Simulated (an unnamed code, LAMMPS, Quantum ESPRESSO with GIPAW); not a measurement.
# What 17O and 15N NMR sees in a model silicon aluminium oxynitride glass

The model is a silicon aluminium oxynitride glass of 26 atoms, Si5Al2Ca4O11N4, relaxed by DFT.

```
Si Al Ca O N
1.0
     7.24023   -0.01159    0.11601
    -0.01159    7.03684   -0.18506
     0.11601   -0.18506    6.88191
Si Al Ca O N
5 2 4 11 4
Cartesian
  6.6431 0.1768 3.3365
  1.9255 5.0465 5.7405
  1.2946 2.2813 2.0799
  2.3273 0.4149 4.0630
  3.5307 3.2653 3.8069
  6.1353 4.3046 1.9559
  1.6533 5.2320 2.2029
  3.9795 6.8588 0.8228
  0.4453 1.5567 6.0398
  6.0617 4.9965 5.1014
  3.5332 3.3415 0.4093
  3.3680 4.2293 5.1789
  2.9082 6.4115 2.7518
  7.2382 2.9761 1.4680
  2.1936 5.2207 0.4803
  5.6487 0.6796 2.1554
  0.7366 3.9680 5.4984
  6.0996 0.2016 4.9231
  2.1478 1.5855 0.8432
  3.3650 1.7121 4.3839
  5.2025 4.7833 0.5341
  5.0353 3.6652 3.2929
  7.1649 5.5726 2.8068
  2.3448 3.5543 2.6367
  0.8991 1.1951 3.3616
  1.8812 6.6493 5.2761
```

Atoms are numbered through the whole cell, in this order.

```csv
atom,surroundings,further,mean bond (Å),bridge angle (°)
O12,bridging Si-O-Si,near 2 Ca,1.718,127
O13,bridging Al-O-Si,near 1 Ca,1.726,112
O14,bridging Al-O-Si,near 1 Ca,1.720,133
O15,bridging Al-O-Si,near 2 Ca,1.736,149
O16,non-bridging Si-O,near 1 Ca,1.624,-
O17,non-bridging Si-O,near 2 Ca,1.623,-
O18,non-bridging Si-O,near 2 Ca,1.677,-
O19,non-bridging Si-O,near 3 Ca,1.656,-
O20,bridging Si-O-Si,-,1.679,135
O21,non-bridging Al-O,near 3 Ca,1.767,-
O22,bridging Al-O-Si,near 1 Ca,1.743,149
N23,N on 3 (AlAlSi),near 1 Ca,1.811,-
N24,N on 3 (AlSiSi),near 1 Ca,1.766,-
N25,N on 3 (SiSiSi),near 1 Ca,1.769,-
N26,bridging Si-N-Si,near 1 Ca,1.669,133
```

**Question.** What NMR parameters does DFT with PBE give for these sites (GIPAW shieldings, PAW field gradients)?

σ_iso holds no macroscopic shape term. C_Q is for 17O and 14N.

```csv
atom,σ_iso (ppm),span (ppm),C_Q (MHz),η_Q
O12,140.3,27.0,-4.61,0.58
O13,132.6,95.7,-3.24,0.90
O14,155.6,26.4,-3.82,0.77
O15,125.1,68.2,-3.73,0.38
O16,63.0,182.6,-3.76,0.35
O17,72.7,112.5,-3.76,0.47
O18,44.9,161.7,-3.72,0.34
O19,45.2,139.1,-2.74,0.69
O20,160.9,28.6,-5.69,0.34
O21,33.9,133.9,-1.87,0.83
O22,156.1,47.1,-4.44,0.47
N23,149.9,11.6,-1.21,0.85
N24,142.2,26.2,-1.40,0.85
N25,131.9,14.4,-1.79,0.18
N26,124.9,19.5,1.72,0.32
```

Non-bridging oxygens have smaller couplings than bridging ones (mean P_Q 3.3 against 4.5 MHz), as their bonds to the modifiers are more ionic. Al-O-Si bridges have a mean P_Q of 4.1 MHz and Si-O-Si bridges 5.3 MHz, the drop that parts them in ¹⁷O MQMAS. A cell this small, quenched at 100 K/ps, samples local units but gives no reliable shares of them. Non-bridging oxygen on aluminium is rare in real glasses unless modifiers are in large excess, and a fast quench makes more of it. In tests on four oxide crystals this set-up gave field gradients 4 to 9 % above those of a second PAW code at oxygen, and 6 % below at Al in corundum. Semilocal functionals place the empty d states of Ca too low, which deshields neighbouring O and F too much. The k mesh (2×2×2, shifted) is coarse and was not converged for this cell.

Simulated data, not a measurement (program: the unnamed code and Quantum ESPRESSO with GIPAW).

Measured cost of this study's runs, whether or not they are used above (PBE, Ca4Al2Si5N4O11, 26 atoms, k-mesh 2×2×2), on shared hosts:

| program | run | cutoff | hardware | wall time |
| --- | --- | --- | --- | --- |
| unnamed code | SCF and fields at the nuclei | 420 eV | 4 threads of Arm Neoverse V1 | 9.7 s |

Each time is that of one step. Some steps read the files of earlier runs, which need not all be listed here.

[Logs are printed without paths, hosts, clocks, repeated set-up lines and the standing remarks that a program may print on its own settings, such as how far it seeks lower states.]

[Hosts, paths, dates, database ids (printed as entryN), source tags and the programs' standing remarks are cut or masked in the printed files.]

[Where a shifted k mesh is named, it is that of the shielding runs; field gradients and relaxations by the unnamed code can have run on the unshifted mesh.]

[This study's Quantum ESPRESSO runs used a patched development version (8.0dev).]
